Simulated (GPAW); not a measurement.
**O K-edge XANES of SnO2 (Pnnm)**

What does one-electron theory with a core hole give for the O K edge of SnO2 (Pnnm)?

Main program and level: GPAW 26.7.0; X-ray absorption from dipole matrix elements to empty bands, plane-wave PAW LDA.

## Step 1: Starting point

The structure is orthorhombic, space group Pnnm (No. 58). The conventional cell has a = 4.788 Å, b = 4.867 Å, c = 3.241 Å, α = 90.00°, β = 90.00°, γ = 90.00°. Nearest to Sn lie 6 O at 2.09 to 2.10 Å. O has 3 Sn at 2.09 to 2.10 Å nearest. Farther neighbours and most contacts between anions are not listed.

Structure file:

```cif
data_structure
_symmetry_space_group_name_H-M 'Pnnm'
_symmetry_Int_Tables_number 58
_cell_length_a 4.7880
_cell_length_b 4.8666
_cell_length_c 3.2409
_cell_angle_alpha 90.000
_cell_angle_beta 90.000
_cell_angle_gamma 90.000
_cell_volume 75.52
loop_
_atom_site_label
_atom_site_type_symbol
_atom_site_symmetry_multiplicity
_atom_site_Wyckoff_symbol
_atom_site_fract_x
_atom_site_fract_y
_atom_site_fract_z
_atom_site_occupancy
Sn1 Sn 2 a 0.00000 0.00000 0.00000 1
O1 O 4 g 0.70815 0.67896 0.00000 1
```

## Step 2: Ground state of the crystal

A plain self-consistent run shows whether there is a gap, which decides the set-up of the core-hole run.

Input file scf.py:

```python
import numpy as np
from ase import Atoms
from ase.parallel import parprint, paropen
from gpaw import GPAW, PW, FermiDirac, Mixer, MixerDif, setup_paths
from gpaw.test import gen
setup_paths.insert(0, '.')
gen('O', name='nch1s', xcname='LDA', corehole=(1, 0, 0), write_xml=True)
from gpaw.mpi import world
world.barrier()

atoms = Atoms('Sn2O4',
    cell=[[4.788004, 0, 0],
     [0, 4.866582, 0],
     [0, 0, 3.240898]],
    scaled_positions=[[0, 0, 0],
     [0.5, 0.5, 0.5],
     [0.708145, 0.678958, 0],
     [0.208145, 0.821042, 0.5],
     [0.791855, 0.178958, 0.5],
     [0.291855, 0.321042, 0]],
    pbc=True)
atoms.calc = calc = GPAW(legacy_gpaw=True, mode=PW(500), xc='LDA', setups={2: 'nch1s'},
    kpts={'size': (5, 5, 8), 'gamma': True}, occupations=FermiDirac(0.05),
    charge=0, mixer=Mixer(0.1, 5, 50), maxiter=150,
    convergence={'density': 0.0001}, txt='scf.txt')
energy = atoms.get_potential_energy() + calc.get_reference_energy()
ef = calc.get_fermi_level()
out = dict(energy=energy, fermi=ef, forces=atoms.get_forces().tolist())
parprint(f'all-electron energy {energy:.4f} eV, Fermi level {ef:.4f} eV')
ev = np.array([[calc.get_eigenvalues(k, s) for k in range(len(calc.get_ibz_k_points()))] for s in range(calc.get_number_of_spins())])
out['homo'], out['lumo'], out['counts'] = ev[ev < ef].max(), ev[ev > ef].min(), sorted(set((ev < ef).sum((0, 2)).tolist()))
out['filled'] = (ev[:, 0] < ef).sum(1).tolist()
import json
with paropen('out.json', 'w') as f:
    json.dump(out, f)
```

On the command line:

```
$ OMP_NUM_THREADS=1 mpirun -n 4 gpaw python scf.py
```

Numbers of over 12 decimals in the logs are rounded to 6 here.

The log of the run:

```text
Input parameters:
  convergence: {density: 0.0001}
  kpts: {gamma: True,
         size: (5, 5, 8)}
  maxiter: 150
  mixer: {backend: pulay,
          beta: 0.1,
          method: separate,
          nmaxold: 5,
          weight: 50}
  mode: {ecut: 500.0,
         name: pw}
  occupations: {fixmagmom: False,
                name: fermi-dirac,
                width: 0.05}
  setups: {2: nch1s}

Initialize ...

[... PAW data sets ...]

Reference energy: -343842.805895  # eV

Spin-paired calculation

[... convergence settings ...]
Symmetries present (total): 2
  [... symmetry matrices ...]

200 k-points: 5 x 5 x 8 Monkhorst-Pack grid + [0.000000,0.000000,1/16]
65 k-points in the irreducible part of the Brillouin zone
       k-points in crystal coordinates                weights
   0:     0.00000000    0.00000000    0.00000000          1/200
   1:     0.00000000    0.00000000    0.12500000          2/200
   2:     0.00000000    0.00000000    0.25000000          2/200
   3:     0.00000000    0.00000000    0.37500000          2/200
   4:     0.00000000    0.00000000    0.50000000          1/200
   5:     0.00000000    0.20000000    0.00000000          2/200
   6:     0.00000000    0.20000000    0.12500000          4/200
   7:     0.00000000    0.20000000    0.25000000          4/200
   8:     0.00000000    0.20000000    0.37500000          4/200
   9:     0.00000000    0.20000000    0.50000000          2/200
          ...
  64:     0.40000000    0.40000000    0.50000000          2/200

Wave functions: Plane wave expansion
  Cutoff energy: 500.000 eV
  Number of coefficients (min, max): 1899, 1934
  Pulay-stress correction: 0.000000 eV/Ang^3 (de/decut=0.000000)
  Using FFTW library
  Wavefunction extrapolation:
    Improved wavefunction reuse through dual PAW basis

Occupation numbers: Fermi-Dirac:
  width: 0.0500  # eV

Eigensolver
   Davidson(niter=2)

Densities:
  Coarse grid: 25*27*18 grid
  Fine grid: 50*54*36 grid
  Total Charge: 0.000000

Density mixing:
  Method: separate
  Backend: pulay
  Linear mixing parameter: 0.1
  old densities: 5
  Width of damping distribution: 1.1
  Damping of long wavelength oscillations: 50

[... Hamiltonian set-up ...]
Number of atoms: 6
Number of atomic orbitals: 34
Number of bands in calculation: 34
Number of valence electrons: 52
Bands to converge: occupied

... initialized

Initializing position-dependent things.

Density initialized from atomic densities
Creating initial wave functions:
  34 bands from LCAO basis set

Positions:
   0 Sn     0.000000    0.000000    0.000000    ( 0.0000,  0.0000,  0.0000)
   1 Sn     2.394002    2.433291    1.620449    ( 0.0000,  0.0000,  0.0000)
   2 O      3.390601    3.304205    0.000000    ( 0.0000,  0.0000,  0.0000)
   3 O      0.996599    3.995668    1.620449    ( 0.0000,  0.0000,  0.0000)
   4 O      3.791405    0.870914    1.620449    ( 0.0000,  0.0000,  0.0000)
   5 O      1.397403    1.562377    0.000000    ( 0.0000,  0.0000,  0.0000)

Unit cell:
           periodic     x           y           z      points  spacing
  1. axis:    yes    4.788004    0.000000    0.000000    25     0.1915
  2. axis:    yes    0.000000    4.866582    0.000000    27     0.1802
  3. axis:    yes    0.000000    0.000000    3.240898    18     0.1800

  Lengths:   4.788004   4.866582   3.240898
  Angles:   90.000000  90.000000  90.000000

Effective grid spacing dv^(1/3) = 0.1839

iter:   1   -47.199080
iter:   2   -44.615133   -0.67  -0.91
iter:   3   -42.114635   -0.52  -1.02
iter:   4   -42.151870   -1.46  -1.40
iter:   5   -41.983953   -2.28  -1.74
iter:   6   -41.985615   -3.65  -2.68
iter:   7   -41.984519c  -4.36  -2.62
iter:   8   -41.983573c  -4.14  -2.85
iter:   9   -41.983560c  -5.73  -3.69
iter:  10   -41.983563c  -5.98  -3.72
iter:  11   -41.983551c  -5.93  -3.86
iter:  12   -41.983549c  -7.25  -4.11c
iter:  13   -41.983549c  -8.59c -4.63c

Converged after 13 iterations.

Dipole moment: (0.000000, 0.000000, -0.000000) |e|*Ang

Energy contributions relative to reference atoms: (reference = -343842.805895)

Kinetic:        +36.337656
Potential:      -31.030269
External:        +0.000000
XC:             -46.741631
Entropy (-ST):   -0.000016
Local:           -0.549297
SIC:             +0.000000
--------------------------
Free energy:    -41.983557
Extrapolated:   -41.983549

Showing only first 2 kpts
 Kpt  Band  Eigenvalues  Occupancy
  0    24      4.35982    2.00000
  0    25      4.98788    1.99878
  0    26      5.67072    0.00383
  0    27     10.52691    0.00000

  1    24      4.39852    2.00000
  1    25      4.93093    1.99961
  1    26      6.64930    0.00000
  1    27     10.81626    0.00000

Fermi level: 5.35788

Gap: 0.683 eV
Transition (v -> c):
  (s=0, k=0, n=25, [0.00, 0.00, 0.00]) -> (s=0, k=0, n=26, [0.00, 0.00, 0.00])
No difference between direct/indirect transitions

Forces in eV/Ang:
  0 Sn    0.00000    0.00000    0.00000
  1 Sn   -0.00000   -0.00000    0.00000
  2 O    -0.20382   -0.04959    0.00000
  3 O    -0.23382    0.04522    0.00000
  4 O     0.23382   -0.04522    0.00000
  5 O     0.20382    0.04959    0.00000
Scalar-relativistic atomic LDA calculation for O (Oxygen, Z=8)
Core hole in 1s state (1s occupation: 2.0)
300 radial gridpoints.
|------------------------------------------------|
|------------------------------------------------|
[... the atom generator's iteration count ...]

Energy contributions:
-------------------------
Kinetic:      +74.266897
XC:            -7.772280
Potential:   -141.018865
-------------------------
Total:        -74.524248

state      eigenvalue         ekin         rmax
-----------------------------------------------
1s^2.0 :   -18.772897    28.821965        0.130
2s^2.0 :    -0.872866     3.204810        0.874
2p^4.0 :    -0.337925     2.553337        0.813
-----------------------------------------------
(units: Bohr and Hartree)

Generating PAW setup
Kinetic energy of the core from tauc = 57.689706
Cutoffs:
rc(s)=1.300
rc(p)=1.130
rc(d)=1.170
rc(vbar)=1.300
rc(comp)=1.260
rc(nct)=1.300

Kinetic energy of the core states: 57.643930
Charge: 0.0
Core electrons: 2.0
Valence electrons: 6.0
Pseudo-core charge: 0.000776
Shape function alpha=6.299
Pseudo-electron charge 5.666261
state    eigenvalue         norm
--------------------------------
2s(2) :    -0.872866     1.079797
*s    :     0.127134
2p(4) :    -0.337925     0.876472
*p    :     0.662075
*d    :     0.000000
--------------------------------

Diagonalizing with gridspacing h=0.050

state   all-electron     PAW
-------------------------------
2s:      -0.872866    -0.873954
2p:      -0.337925    -0.341740
*d:                    0.050276
*f:                    0.077289
-------------------------------
all-electron energy -343884.7894 eV, Fermi level 5.3579 eV
```

It took 19 s on 4 MPI ranks of Arm Neoverse V2, shared host; peak memory 0.21 GiB.

The mesh shows a gap of 0.68 eV, so the hole is first treated in a charged cell, without the excited electron.

## Step 3: Spectrum without a core hole, O atom 3

Without a hole the spectrum is the empty density of states of the right symmetry on the absorber, weighted by matrix elements. It needs only the small cell and serves as the baseline. The data set with a hole of occupation 0 only carries the core orbital.

The absorber has 3 Sn at 2.09 Å (distorted trigonal planar, site symmetry m).

Input file xas.py:

```python
import numpy as np
from ase import Atoms
from ase.parallel import parprint, paropen
from gpaw import GPAW, PW, FermiDirac, Mixer, MixerDif, setup_paths
from gpaw.test import gen
setup_paths.insert(0, '.')
gen('O', name='nch1s', xcname='LDA', corehole=(1, 0, 0), write_xml=True)
from gpaw.mpi import world
world.barrier()

atoms = Atoms('Sn2O4',
    cell=[[4.788004, 0, 0],
     [0, 4.866582, 0],
     [0, 0, 3.240898]],
    scaled_positions=[[0, 0, 0],
     [0.5, 0.5, 0.5],
     [0.708145, 0.678958, 0],
     [0.208145, 0.821042, 0.5],
     [0.791855, 0.178958, 0.5],
     [0.291855, 0.321042, 0]],
    pbc=True)
atoms.calc = calc = GPAW(legacy_gpaw=True, mode=PW(500), xc='LDA', setups={2: 'nch1s'},
    kpts={'size': (5, 5, 8), 'gamma': True}, occupations=FermiDirac(0.02),
    charge=0, mixer=Mixer(0.1, 5, 50), maxiter=150,
    convergence={'density': 0.0001}, txt='scf.txt')
energy = atoms.get_potential_energy() + calc.get_reference_energy()
ef = calc.get_fermi_level()
out = dict(energy=energy, fermi=ef, forces=atoms.get_forces().tolist())
parprint(f'all-electron energy {energy:.4f} eV, Fermi level {ef:.4f} eV')
ev = np.array([[calc.get_eigenvalues(k, s) for k in range(len(calc.get_ibz_k_points()))] for s in range(calc.get_number_of_spins())])
out['homo'], out['lumo'], out['counts'] = ev[ev < ef].max(), ev[ev > ef].min(), sorted(set((ev < ef).sum((0, 2)).tolist()))
out['filled'] = (ev[:, 0] < ef).sum(1).tolist()

from ase.units import Ha
from gpaw.xas import dipole_matrix_elements
nb = int(calc.get_number_of_electrons() / 2) + 48
top, nb = nb, nb + 8 + nb // 12
nscf = calc.fixed_density(kpts={'size': (3, 3, 5), 'gamma': True}, nbands=nb,
    convergence={'bands': top, 'eigenstates': 1e-5}, maxiter=60, txt='nscf.txt')
cell = atoms.cell.array
ops = [cell.T @ U.T @ np.linalg.inv(cell.T) for U in nscf.wfs.kd.symmetry.op_scc]
filled = [26]  # bands filled in the ground state, by spin
E = np.arange(-25, 34, 0.1)
fwhm = np.interp(E, [4, 25], [0.9, 3.5])
Y, X, zero, highest = 0, 0, 1e9, 1e9
for spin in range(nscf.get_number_of_spins()):
    wfs = nscf.wfs
    A = dipole_matrix_elements(wfs.setups[2])
    eps = np.zeros((wfs.kd.nibzkpts, nb))
    d = np.zeros((3, A.shape[1], wfs.kd.nibzkpts, nb), complex)
    for kpt in wfs.kpt_u:
        if kpt.s == spin and 2 in kpt.P_ani:
            eps[kpt.k] = kpt.eps_n * Ha
            d[:, :, kpt.k] = (kpt.weight * wfs.nspins / 2) ** 0.5 * np.inner(A, kpt.P_ani[2])
    world.sum(eps)
    world.sum(d)
    T = np.einsum('amkn,bmkn->abkn', d, d.conj()).real
    T = sum(np.einsum('ai,ijkn,bj->abkn', R, T, R) for R in ops) / len(ops)
    empty = np.ones_like(eps, bool) & (np.arange(nb) >= filled[spin])
    zero, highest = min(zero, eps[empty].min()), min(highest, eps[:, top - 1].min())
    lines = [(eps, T, empty)] if spin == 0 else lines + [(eps, T, empty)]
for eps, T, empty in lines:
    f = np.einsum('aakn->akn', T).reshape(3, -1)
    x = eps.ravel() - zero
    w = np.interp(x, E, fwhm) / 2.35482
    g = np.exp(-0.5 * ((E[:, None] - x) / w) ** 2) / (w * (2 * np.pi) ** 0.5)
    Y = Y + (f * empty.ravel()) @ g.T
    X = X + (f * ~empty.ravel()) @ g.T
out.update(E=E.round(2).tolist(), xas=Y.tolist(), xes=X.tolist(), zero=zero, valid=highest - zero, nk=len(eps), nb=nb)
for i in range(0, len(E), 10):
    parprint(f'{E[i]:7.2f}', *(f'{v:10.3e}' for v in Y[:, i]))
import json
with paropen('out.json', 'w') as f:
    json.dump(out, f)
```

On the command line:

```
$ OMP_NUM_THREADS=1 mpirun -n 4 gpaw python xas.py
```

The log of the run:

```text
Input parameters:
  convergence: {density: 0.0001}
  kpts: {gamma: True,
         size: (5, 5, 8)}
  maxiter: 150
  mixer: {backend: pulay,
          beta: 0.1,
          method: separate,
          nmaxold: 5,
          weight: 50}
  mode: {ecut: 500.0,
         name: pw}
  occupations: {fixmagmom: False,
                name: fermi-dirac,
                width: 0.02}
  setups: {2: nch1s}

Initialize ...

[...]
*p    :     0.662075
*d    :     0.000000
--------------------------------

Diagonalizing with gridspacing h=0.050

state   all-electron     PAW
-------------------------------
2s:      -0.872866    -0.873954
2p:      -0.337925    -0.341740
*d:                    0.050276
*f:                    0.077289
-------------------------------
all-electron energy -343884.7895 eV, Fermi level 5.3314 eV
[...]
32.00  8.859e-05  9.151e-05  9.354e-05
  33.00  9.352e-05  9.603e-05  8.284e-05
[key lines of the parts left out:]
Converged after 13 iterations.
Dipole moment: (0.000000, 0.000000, -0.000000) |e|*Ang
Free energy:    -41.983555
Fermi level: 5.33141
```

Elapsed: 27 s, on 4 MPI ranks; peak memory 0.25 GiB; 1.8 min of CPU time.

The O K spectrum, O atom 3, no core hole (energy from the lowest empty level; intensity scaled to a mean of 1 over the first 20 eV; polarised curves are means over the symmetry-equivalent atoms):

```tsv
E (eV)	isotropic	ε ∥ x	ε ∥ y	ε ∥ z
-2.0	0.00	0.00	0.00	0.00
-1.5	0.00	0.00	0.00	0.00
-1.0	0.00	0.00	0.00	0.00
-0.5	0.01	0.02	0.00	0.00
0.0	0.02	0.04	0.00	0.00
0.5	0.01	0.02	0.00	0.00
1.0	0.01	0.02	0.01	0.01
1.5	0.13	0.15	0.11	0.14
2.0	0.28	0.29	0.28	0.28
2.5	0.44	0.46	0.45	0.42
3.0	0.83	0.80	0.77	0.94
3.5	1.13	0.93	0.91	1.56
4.0	1.88	1.33	1.37	2.95
4.5	1.91	1.33	1.39	3.00
5.0	1.33	0.98	1.03	1.98
5.5	0.85	0.66	0.68	1.20
6.0	0.52	0.48	0.47	0.60
6.5	0.71	0.55	0.53	1.05
7.0	1.13	0.81	0.79	1.78
7.5	1.17	0.90	0.90	1.71
8.0	1.05	0.84	0.86	1.44
8.5	1.32	1.00	1.00	1.96
9.0	1.93	1.50	1.46	2.82
9.5	2.47	2.19	2.17	3.05
10.0	2.71	2.74	2.81	2.59
10.5	2.79	3.09	3.20	2.09
11.0	2.73	3.15	3.22	1.82
11.5	2.36	2.74	2.75	1.59
12.0	1.74	2.00	1.95	1.26
12.5	1.14	1.32	1.22	0.90
13.0	0.77	0.90	0.80	0.60
13.5	0.58	0.70	0.63	0.41
14.0	0.47	0.59	0.54	0.29
14.5	0.40	0.51	0.47	0.23
15.0	0.36	0.44	0.41	0.23
15.5	0.36	0.41	0.40	0.28
16.0	0.41	0.41	0.44	0.37
16.5	0.46	0.43	0.52	0.44
17.0	0.51	0.46	0.58	0.49
17.5	0.53	0.48	0.63	0.48
18.0	0.53	0.51	0.65	0.45
18.5	0.53	0.54	0.65	0.42
19.0	0.54	0.56	0.64	0.41
19.5	0.54	0.57	0.62	0.42
20.0	0.54	0.58	0.61	0.44
20.5	0.55	0.58	0.60	0.46
21.0	0.57	0.61	0.60	0.50
21.5	0.59	0.64	0.61	0.53
22.0	0.62	0.67	0.61	0.57
22.5	0.64	0.69	0.61	0.62
23.0	0.66	0.70	0.61	0.66
23.5	0.67	0.69	0.60	0.72
24.0	0.68	0.69	0.59	0.77
24.5	0.71	0.69	0.58	0.85
25.0	0.74	0.71	0.59	0.93
25.5	0.79	0.74	0.60	1.02
26.0	0.83	0.75	0.63	1.10
26.5	0.85	0.76	0.65	1.15
27.0	0.86	0.74	0.66	1.16
27.5	0.85	0.72	0.68	1.14
28.0	0.83	0.70	0.70	1.08
28.5	0.82	0.69	0.74	1.02
29.0	0.82	0.70	0.79	0.98
29.5	0.85	0.72	0.84	0.98
30.0	0.89	0.77	0.91	1.00
30.5	0.95	0.84	0.96	1.05
31.0	1.01	0.92	1.01	1.10
31.5	1.06	1.00	1.06	1.13
32.0	1.09	1.06	1.10	1.12
```

Main maxima below 24 eV (height): 4.3 eV (2.04), 7.3 eV (1.21) and 10.6 eV (2.80). A K edge sees empty p states on the absorber.

The same matrix elements for filled bands give the O K emission of O atom 3 (ground-state approximation; energy from the lowest empty level, largest value 1):

```tsv
E (eV)	emission
-24.00	0.00
-23.25	0.00
-22.50	0.00
-21.75	0.00
-21.00	0.01
-20.25	0.00
-19.50	0.00
-18.75	0.00
-18.00	0.00
-17.25	0.00
-16.50	0.00
-15.75	0.00
-15.00	0.00
-14.25	0.00
-13.50	0.00
-12.75	0.00
-12.00	0.00
-11.25	0.00
-10.50	0.00
-9.75	0.00
-9.00	0.01
-8.25	0.08
-7.50	0.10
-6.75	0.07
-6.00	0.11
-5.25	0.24
-4.50	0.32
-3.75	0.37
-3.00	0.44
-2.25	0.66
-1.50	0.97
-0.75	0.28
0.00	0.01
0.75	0.00
1.50	0.00
2.25	0.00
3.00	0.00
```

Emission maxima: -1.6 eV (1.00).

## Step 4: Reference energy of the supercell

The photon energy needs a difference of total energies, so the cell and mesh of the coming hole run are first run without a hole.

Edit scf.py of step 2 so:

```diff
@@ -10,15 +10,33 @@
 
-atoms = Atoms('Sn2O4',
-    cell=[[4.788004, 0, 0],
-     [0, 4.866582, 0],
-     [0, 0, 3.240898]],
+atoms = Atoms('Sn8O16',
+    cell=[[-4.788004, 4.866582, 0],
+     [-4.788004, -4.866582, 0],
+     [4.788004, 0, 6.481796]],
     scaled_positions=[[0, 0, 0],
-     [0.5, 0.5, 0.5],
-     [0.708145, 0.678958, 0],
-     [0.208145, 0.821042, 0.5],
-     [0.791855, 0.178958, 0.5],
-     [0.291855, 0.321042, 0]],
+     [0.5, 0.5, 0],
+     [0.25, 0.25, 0.5],
+     [0.75, 0.75, 0.5],
+     [0.125, 0.625, 0.25],
+     [0.625, 0.125, 0.25],
+     [0.375, 0.875, 0.75],
+     [0.875, 0.375, 0.75],
+     [0.9854065, 0.3064485, 0],
+     [0.4854065, 0.8064485, 0],
+     [0.2354065, 0.5564485, 0.5],
+     [0.7354065, 0.0564485, 0.5],
+     [0.4314485, 0.6104065, 0.25],
+     [0.9314485, 0.1104065, 0.25],
+     [0.6814485, 0.8604065, 0.75],
+     [0.1814485, 0.3604065, 0.75],
+     [0.8185515, 0.6395935, 0.25],
+     [0.3185515, 0.1395935, 0.25],
+     [0.0685515, 0.8895935, 0.75],
+     [0.5685515, 0.3895935, 0.75],
+     [0.0145935, 0.6935515, 0],
+     [0.5145935, 0.1935515, 0],
+     [0.2645935, 0.9435515, 0.5],
+     [0.7645935, 0.4435515, 0.5]],
     pbc=True)
-atoms.calc = calc = GPAW(legacy_gpaw=True, mode=PW(500), xc='LDA', setups={2: 'nch1s'},
-    kpts={'size': (5, 5, 8), 'gamma': True}, occupations=FermiDirac(0.05),
+atoms.calc = calc = GPAW(legacy_gpaw=True, mode=PW(500), xc='LDA', setups={8: 'nch1s'},
+    kpts={'size': (2, 2, 2), 'gamma': True}, occupations=FermiDirac(0.02),
     charge=0, mixer=Mixer(0.1, 5, 50), maxiter=150,
```

On the command line:

```
$ OMP_NUM_THREADS=1 mpirun -n 4 gpaw python scf.py
```

The log of the run:

```text
Input parameters:
  convergence: {density: 0.0001}
  kpts: {gamma: True,
         size: (2, 2, 2)}
  maxiter: 150
  mixer: {backend: pulay,
          beta: 0.1,
          method: separate,
          nmaxold: 5,
          weight: 50}
  mode: {ecut: 500.0,
         name: pw}
  occupations: {fixmagmom: False,
                name: fermi-dirac,
                width: 0.02}
  setups: {8: nch1s}

Initialize ...

[...]
warnings.warn('Using symmetrized grid: ({},{},{}).\n'.format(*N_c))
<dir> UserWarning: Initial realspace grid (36,36,42) inconsistent with symmetries.
  warnings.warn(
<dir> UserWarning: Using symmetrized grid: (42,42,42).

  warnings.warn('Using symmetrized grid: ({},{},{}).\n'.format(*N_c))
<dir> UserWarning: Using symmetrized grid: (42,42,42).

  warnings.warn('Using symmetrized grid: ({},{},{}).\n'.format(*N_c))
all-electron energy -1375539.1006 eV, Fermi level 5.3305 eV
[key lines of the parts left out:]
Converged after 13 iterations.
Dipole moment: (0.000021, -0.000007, -0.000000) |e|*Ang
Free energy:   -167.877034
Fermi level: 5.33053
```

Wall time 56 s (4 MPI ranks); peak memory 0.34 GiB.

Reference energy: -1375539.101 eV with the cores included.

(Part 1 of 3 ends here.)

[Banner, clock and machine lines of the logs are left out without a mark of their own.]

[Logs are printed without paths, hosts, clocks, repeated set-up lines and the standing remarks that a program may print on its own settings, such as how far it seeks lower states.]

[Hosts, paths, dates, database ids (printed as entryN), source tags and the programs' standing remarks are cut or masked in the printed files.]

[Lists of maxima count a maximum above −3 eV only where it reaches 4 % of the highest in the window and stands out from its surroundings by 2 % of it (1.5 % where it reaches 55 %); shoulders and weaker maxima are passed over, and of the rest the first, up to two pre-edge ones and the few strongest are named.]
